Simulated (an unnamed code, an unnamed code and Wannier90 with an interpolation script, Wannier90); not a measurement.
# From a coarse GW mesh to bands everywhere: CsGeCl3 (R3m)

Aim: the G0W0 bands of CsGeCl3 (R3m) along the symmetry lines, with the gap off the mesh.

Main program and level: unnamed code; LDA, Wannier functions and G0W0, plane waves, PAW.

## 1. Starting point

Symmetry: R3m, No. 160, trigonal system. The conventional cell has a = 7.694 Å, b = 7.694 Å, c = 9.535 Å, α = 90.00°, β = 90.00°, γ = 120.00°. Nearest to Cs lie 12 Cl at 3.86 to 3.90 Å. Nearest to Ge lie 3 Cl at 2.37 Å. Nearest to Cl lie 2 Ge at 2.37 to 3.10 Å and 4 Cs at 3.86 to 3.90 Å. Farther neighbours and most contacts between anions are not listed.

As a file:

```cif
data_structure
_symmetry_space_group_name_H-M 'R3m:H'
_symmetry_Int_Tables_number 160
_cell_length_a 7.6936
_cell_length_b 7.6936
_cell_length_c 9.5349
_cell_angle_alpha 90.000
_cell_angle_beta 90.000
_cell_angle_gamma 120.000
_cell_volume 488.78
loop_
_atom_site_label
_atom_site_type_symbol
_atom_site_symmetry_multiplicity
_atom_site_Wyckoff_symbol
_atom_site_fract_x
_atom_site_fract_y
_atom_site_fract_z
_atom_site_occupancy
Cs1 Cs 3 a 0.33333 0.66667 0.66507 1
Ge1 Ge 3 a 0.33333 0.66667 0.18220 1
Cl1 Cl 9 b 0.18269 0.36538 0.31402 1
```

The cell and positions are those that the Materials Project relaxed with its own functionals (PBE, PBE+U or r2SCAN), kept fixed. Spin-orbit coupling is left out unless a step names it. The default PAW set here is soft_2. Its files were made with PBE.

## 2. LDA bands

Levels along a band path, at the cheap level, show where the edges lie and whether the meshes to come will hold them.

This step: DFT, LDA, plane waves, PAW.

The input, input.yaml:

```yaml
crystal:
  lattice:
    - [3.8468163907, 2.2209604787, 3.1783005336]
    - [-3.8468163907, 2.2209604787, 3.1783005336]
    - [0.0, -4.4419209574, 3.1783005336]
  atoms:
    - { symbol: Cs, position: [0.99840335, 0.99840335, 0.99840335] }
    - { symbol: Ge, position: [0.51553315, 0.51553315, 0.51553315] }
    - { symbol: Cl, position: [0.49671267, 0.49671267, 0.94863817] }
    - { symbol: Cl, position: [0.49671267, 0.94863817, 0.49671267] }
    - { symbol: Cl, position: [0.94863817, 0.49671267, 0.49671267] }
kpoints:
  mp_grid: { grid: [4, 4, 4] }
  band_path:
    path:
      - [[0.0, 0.0, 0.0], [0.5, 0.5, 0.5], [0.50779624, 0.49220376, 0.5]]
      - [[0.5, -0.49220376, 0.49220376], [0.5, 0.0, 0.0], [0.0, 0.0, 0.0], [0.49610188, -0.49610188, 0.0]]
      - [[0.50389812, 0.0, 0.49610188], [0.5, 0.0, 0.5], [0.0, 0.0, 0.0]]
    npoints: 10
hamiltonian:
  xc: lda
scf:
  occupations: { method: fermi_dirac, width: 0.02 }
  n_extra_bands: 86
output:
  eigenvalues: true
  fatbands: true
  write_density: true
  write_potential: true
  elf: true
  volumetric_format: npy
```

The run is started by

```
$ dft run input.yaml --threads 8 --pin off --max-ram 18432MiB --backend cpu --events-out ev --progress --plain --runs-dir out
```

Numbers of over 12 decimals in the logs are rounded to 6 here.

Output:

```text
scf.n_extra_bands = 86 over 22 filled bands (N_el = 44.0): the run solves 108 bands
Engine: dft, aarch64-unknown-linux-gnu
Pseudopotentials: kind: paw
Pseudopotential: Cs, paw, valence charge 9, recommended cutoff 420 eV (normal), Cs.paw
Pseudopotential: Ge, paw, valence charge 14, recommended cutoff 420 eV (normal), Ge.paw
Pseudopotential: Cl, paw, valence charge 7, recommended cutoff 420 eV (normal), Cl.paw
Functional definition: SPW92
  exchange = slater_x
  correlation = pw_c
Crystal: 5 atoms, lattice volume = 162.925 Å³
Basis set: ecut = 420 eV, 3179 PW (Γ)
Bands: 108, of which v1, the nominal top of the filled ones, is band 22 counted from 1 (21 counted from 0)
Symmetry: 6 space group operations
Space group: R3m (ITA 160), of the structure as read, at distance tolerance 5.5e-5 Å
k-points: 13 of 64 (time reversal used)
Non-local potential: Cs, projectors of the file, l = 0: 3, l = 1: 2, l = 2: 2, l = 3: 2
Non-local potential: Ge, projectors of the file, l = 0: 2, l = 1: 2, l = 2: 3, l = 3: 1
Non-local potential: Cl, projectors of the file, l = 0: 2, l = 1: 2, l = 2: 2
PAW form: soft (Blöchl's): semilocal exchange-correlation on the pseudo side does not see the compensation charge
PAW frozen core: Cs, regenerated for the run's functional, and the local potential with it (the file was generated under x = pbe(κ = 0.804, μ = 0.219515), c = pbe(β = 0.066725))
PAW frozen core: Ge, regenerated for the run's functional, and the local potential with it (the file was generated under x = pbe(κ = 0.804, μ = 0.219515), c = pbe(β = 0.066725))
PAW frozen core: Cl, regenerated for the run's functional, and the local potential with it (the file was generated under x = pbe(κ = 0.804, μ = 0.219515), c = pbe(β = 0.066725))
PAW one-centre angular grid: Cs, 194 points (default); XC on 64 Gauss nodes
PAW one-centre angular grid: Ge, 590 points (default); XC on 64 Gauss nodes
PAW one-centre angular grid: Cl, 110 points (default); XC on 64 Gauss nodes
Initial density: superposition of atomic densities (neutral atoms: chi_scale 0, normalization atom), corrected by the library's trained network
Initial wavefunctions: pseudopotential atomic-orbital guess
Functional: x = slater, c = lda
SCF iter   1: F=—  HF=-12859.388797 eV  |F-HF|=—  |Δ(HF+E_count)|=         —  Δρ=5.18e-3  dr2=4.81e-2  ethr=1.77e-3  ⟨swp⟩=6.2  Hψ=7498  notcnv=0  defer=434
preconditioner: auto → Resta (q_TF=auto, 2.193 Å⁻¹)  ε∞=1.4  [insulator: Δε(μ)=1.931 eV  Ē_g=24.931 eV  σ=0.020 eV  W_gap=1.00  n_scr=26 (ndim 8)  ℏωp=16.5 eV  f_vac=0.066  D(μ)=0.00/eV (n_scr^D=0)  ε∞_Penn≈1.4]
SCF iter   2: F=—  HF=-12859.373438 eV  |F-HF|=—  |Δ(HF+E_count)|=   1.54e-2  Δρ=2.44e-3  dr2=5.38e-3  ethr=1.09e-4  ⟨swp⟩=1.5  Hψ=1640  notcnv=0  defer=913
SCF iter   3: F=—  HF=-12859.372169 eV  |F-HF|=—  |Δ(HF+E_count)|=   1.27e-3  Δρ=8.01e-4  dr2=7.92e-4  ethr=1.22e-5  ⟨swp⟩=2.8  Hψ=725  notcnv=0  defer=1002
SCF iter   4: F=—  HF=-12859.372001 eV  |F-HF|=—  |Δ(HF+E_count)|=   1.68e-4  Δρ=1.18e-4  dr2=2.32e-5  ethr=1.80e-6  ⟨swp⟩=2.6  Hψ=621  notcnv=0  defer=1002
SCF iter   5: F=—  HF=-12859.371997 eV  |F-HF|=—  |Δ(HF+E_count)|=   3.61e-6  Δρ=2.96e-5  dr2=1.17e-6  ethr=5.27e-8  ⟨swp⟩=2.0  Hψ=675  notcnv=0  defer=1002
SCF iter   6: F=-12859.371998 eV  HF=-12859.371998 eV  |F-HF|=3.00e-8  |Δ(HF+E_count)|=   4.64e-7  Δρ=7.57e-6  dr2=5.46e-8  ethr=2.27e-10  ⟨swp⟩=12.9  Hψ=9855  notcnv=0
SCF 1 converged in 6 iterations: F = -12859.371998 eV  dr2 = 5.46e-8
[...]
NSCF: frozen V_eff on 73 k-points
SCF converged after 6 iterations
Free energy (F): -12859.371998 eV
Harris-Foulkes:  -12859.371998 eV  (|F-HF|=3.00e-8)
Internal energy: -12859.371998 eV  (E = F + TS)
E sigma→0 (E₀):  -12859.371998 eV
Fermi energy:    4.439221 eV
--- Per-component energies (eV) ---
  E_band       = -345.063202
  E_kinetic    = 732.962342
  E_local      = -4214.445847  (includes V_loc(G=0)·N_el)
  E_nonlocal   = 539.631350
  E_hartree    = 1736.908845
  E_xc         = -564.181960
  E_vxc        = -553.838952  (∫ρ·V_xc dr)
  E_paw        = -8713.581992  (= ΣΔE_a)
  E_vpaw       = -323.198738  (= ΣTr[D̂ρ^β])
  E_aug_tail   = 0.000594  (compensation charges beyond the density's cutoff)
  E_ewald      = -2379.415687
  E_core_change = 2.750358  (= ΣΔE_core)
  E_smearing   = -0.000000  (= −TS)
  E_closure    = 0.000000  (closes the sum)
  Σ components = -12859.371998   (vs F -12859.371998, Δ=0.00e0)
--- Band table (eV; the first three rows and the last of 13) ---
  k-point 0: bands = [... 18 lower, 0.8642, 0.9692, 0.9692, 1.1569, 6.6763, 7.5518, 7.5518, 8.2677, ... 82 higher]
  k-point 1: bands = [... 18 lower, 0.7781, 0.8493, 0.9248, 1.3951, 7.2290, 7.6811, 7.9570, 8.0423, ... 82 higher]
  k-point 2: bands = [... 18 lower, 0.7224, 0.8339, 0.8542, 1.8862, 6.2703, 7.9904, 8.4823, 8.6309, ... 82 higher]
  k-point 12: bands = [... 18 lower, 1.2387, 1.2387, 1.3042, 3.4643, 5.4319, 5.4319, 5.4486, 8.5216, ... 82 higher]
```

Elapsed: 25 s, on 8 threads of Arm Neoverse V1, shared host; peak memory 1.4 GiB; 3.2 min of CPU time.

Numbers from this step:

* filled bands: 22
* gap: 1.965 eV
* valence top at: T
* conduction bottom at: H_2
* least direct gap: 1.967 eV

The gap is indirect, with the least direct gap 0.002 eV higher.

The electronic bands at the labelled points (eV, zero at the top of the highest nominally filled band):

| point | band 19 | band 20 | band 21 | band 22 | band 23 | band 24 | band 25 | band 26 |
| --- | --- | --- | --- | --- | --- | --- | --- | --- |
| Γ | -2.60 | -2.50 | -2.50 | -2.31 | 3.21 | 4.09 | 4.09 | 4.80 |
| halfway | -2.44 | -2.44 | -2.39 | -1.67 | 3.65 | 3.65 | 3.78 | 4.58 |
| T | -2.23 | -2.23 | -2.16 | 0.00 | 1.97 | 1.97 | 1.98 | 5.06 |
| halfway | -2.23 | -2.23 | -2.16 | 0.00 | 1.97 | 1.97 | 1.99 | 5.06 |
| H2 | -2.23 | -2.23 | -2.16 | 0.00 | 1.97 | 1.97 | 1.99 | 5.06 |
| jump to H0 | -2.23 | -2.23 | -2.16 | 0.00 | 1.97 | 1.97 | 1.99 | 5.06 |
| halfway | -2.57 | -2.47 | -2.34 | -1.04 | 2.39 | 3.58 | 3.72 | 5.08 |
| L | -2.74 | -2.63 | -2.61 | -1.58 | 2.81 | 4.53 | 5.02 | 5.17 |
| halfway | -2.69 | -2.62 | -2.54 | -2.07 | 3.76 | 4.22 | 4.49 | 4.58 |
| Γ | -2.60 | -2.50 | -2.50 | -2.31 | 3.21 | 4.09 | 4.09 | 4.80 |
| halfway | -2.82 | -2.57 | -2.50 | -1.77 | 3.82 | 4.03 | 4.49 | 4.88 |
| S0 | -2.69 | -2.68 | -2.20 | -0.75 | 2.35 | 2.45 | 4.87 | 5.38 |
| jump to S2 | -2.69 | -2.68 | -2.20 | -0.75 | 2.35 | 2.45 | 4.87 | 5.38 |
| halfway | -2.69 | -2.68 | -2.20 | -0.75 | 2.35 | 2.45 | 4.87 | 5.38 |
| F | -2.69 | -2.68 | -2.20 | -0.75 | 2.35 | 2.45 | 4.87 | 5.38 |
| halfway | -2.69 | -2.57 | -2.40 | -1.85 | 3.91 | 3.92 | 4.29 | 4.88 |
| Γ | -2.60 | -2.50 | -2.50 | -2.31 | 3.21 | 4.09 | 4.09 | 4.80 |

ELF in the ab plane of the conventional cell at fractional z = 0.314, with atoms of Cs and Cl within 0.2 Å of it. It is the smooth field of the valence electrons, not physical close to the nuclei.

Ten even steps from '_' (0.01) to '@' (0.88), each cell a mean:
```
____::**%%@@@@%%++..__::**%%@@@@%%++..____
__--##@@@@@@@@%%==__..**@@@@@@@@@@**..____
::##@@%%##%%@@##::__==%%@@%%%%@@@@++..____
**@@@@**==%%@@++..::##@@##==##@@%%==____..
%%@@@@**##@@##--..==%%@@####@@@@##::____--
@@@@@@@@@@##==..::++%%@@@@@@@@%%==____..++
%%@@@@%%**--::..::==##@@@@@@##==______..++
**##**==::........::++####++::__________--
::::......::--::......--::..__..::::____..
____..--++****==::________..==####**--____
__..++##@@@@%%##==..____--##@@@@@@@@**..__
::**@@@@%%%%@@%%++..__--%%@@@@@@@@@@##::__
++@@@@##++%%@@%%==__::%%@@%%++**@@@@**..__
%%@@@@++**@@@@**..__**@@%%--__++@@@@==__::
@@@@@@%%@@@@%%--__::%%@@##::--%%@@##..__++
%%@@@@@@@@%%==____++@@@@%%##%%@@%%--__..++
##%%%%##**--____..++@@@@@@@@@@%%==____..==
--====--..________--##%%@@%%**::________..
__________________..--====::..____________
__________::--::____________..::--..______
______..==####**--______..==**##**==..____
```
Columns run along a (7.7 Å), rows up along b (7.7 Å), edges of the conventional cell, whose origin can differ from the input's. Atoms in or near the plane, at fractional coordinates: Cs at (0.67, 0.33), Cl at (0.18, 0.37), Cl at (0.18, 0.82), Cl at (0.63, 0.82).

Valence density in the ab plane of the conventional cell at fractional z = 0.314, with atoms of Cs and Cl within 0.2 Å of it. It is the smooth field of the valence electrons, not physical close to the nuclei.

Values in e/Å³, 11 rows by 16 columns, each cell a mean:
```
0.0 0.1 0.4 0.8 0.9 0.4 0.1 0.0 0.1 0.3 0.8 0.9 0.5 0.1 0.0 0.0
0.1 0.7 1.3 1.1 1.5 0.5 0.1 0.1 0.5 1.3 1.0 1.5 0.7 0.1 0.0 0.0
0.4 1.4 1.4 1.3 0.8 0.2 0.1 0.3 1.1 1.5 1.3 0.9 0.2 0.0 0.0 0.1
0.3 0.6 0.6 0.4 0.2 0.1 0.2 0.3 0.5 0.6 0.4 0.1 0.0 0.0 0.0 0.1
0.1 0.1 0.1 0.2 0.2 0.2 0.1 0.1 0.1 0.1 0.1 0.1 0.1 0.1 0.0 0.0
0.0 0.1 0.5 0.9 0.9 0.4 0.1 0.0 0.0 0.1 0.3 0.6 0.6 0.3 0.1 0.0
0.2 0.8 1.3 1.1 1.5 0.5 0.1 0.0 0.2 0.7 0.9 0.9 1.1 0.5 0.1 0.0
0.4 1.3 1.4 1.3 0.7 0.1 0.0 0.1 0.6 1.0 0.5 0.8 0.8 0.2 0.0 0.1
0.2 0.5 0.5 0.3 0.1 0.0 0.0 0.2 0.6 0.9 0.9 0.6 0.2 0.0 0.0 0.1
0.1 0.1 0.1 0.0 0.0 0.0 0.0 0.1 0.2 0.2 0.1 0.1 0.0 0.0 0.0 0.0
0.0 0.0 0.0 0.1 0.1 0.1 0.1 0.0 0.0 0.0 0.1 0.1 0.1 0.1 0.0 0.0
```
Columns run along a (7.7 Å), rows up along b (7.7 Å), edges of the conventional cell, whose origin can differ from the input's. Atoms in or near the plane, at fractional coordinates: Cs at (0.67, 0.33), Cl at (0.18, 0.37), Cl at (0.18, 0.82), Cl at (0.63, 0.82).

## 3. Overlaps and projections on 8×8×8

This step: overlaps and projections of LDA states for Wannier90, plane waves, PAW.

input.yaml, the sections that differ from step 2:

```yaml
kpoints:
  mp_grid: { grid: [4, 4, 4] }
scf:
  occupations: { method: fixed }
  n_extra_bands: 86
output:
  wannier:
    kmesh: [8, 8, 8]
    projections: [{ species: Cl, l: p, shell: 3 }, { species: Ge, l: p, shell: 4 }]
    minimise: false
    seedname: w
    disentanglement: { window: [-1.66, 9.99], frozen_window: [-1.66, 5.93] }
# crystal, hamiltonian: as in step 2
```

Output:

```text
[...]
Crystal: 5 atoms, lattice volume = 162.925 Å³
Basis set: ecut = 420 eV, 3179 PW (Γ)
Bands: 108, of which v1, the nominal top of the filled ones, is band 22 counted from 1 (21 counted from 0)
Symmetry: 6 space group operations
[...]
k-points: 13 of 64 (time reversal used)
[...]
--- Band table (eV; the first three rows and the last of 13) ---
  k-point 0: bands = [... 18 lower, 0.8642, 0.9692, 0.9692, 1.1569, 6.6763, 7.5518, 7.5518, 8.2678, ... 82 higher]
  k-point 1: bands = [... 18 lower, 0.7781, 0.8493, 0.9248, 1.3951, 7.2290, 7.6811, 7.9570, 8.0423, ... 82 higher]
  k-point 2: bands = [... 18 lower, 0.7224, 0.8339, 0.8542, 1.8862, 6.2703, 7.9904, 8.4823, 8.6309, ... 82 higher]
  k-point 12: bands = [... 18 lower, 1.2387, 1.2387, 1.3042, 3.4643, 5.4319, 5.4319, 5.4487, 8.5216, ... 82 higher]
[key lines of the parts left out:]
SCF converged after 6 iterations
Free energy (F): -12859.371998 eV
Fermi energy:    3.464347 eV
```

Run time: 32 s. Hardware: 8 threads; peak memory 3.8 GiB; 3.8 min of CPU time.

[end of part 1 of 3]

[Paths, hosts, dates, memory and timing lines, banners, echoed tables and standing remarks are left out of the program output.]

[Logs are printed without paths, hosts, clocks, repeated set-up lines and the standing remarks that a program may print on its own settings, such as how far it seeks lower states.]

[Runs of the session that timed out or met a known fault of the program may be left out.]

[Hosts, paths, dates, database ids (printed as entryN), source tags and the programs' standing remarks are cut or masked in the printed files.]
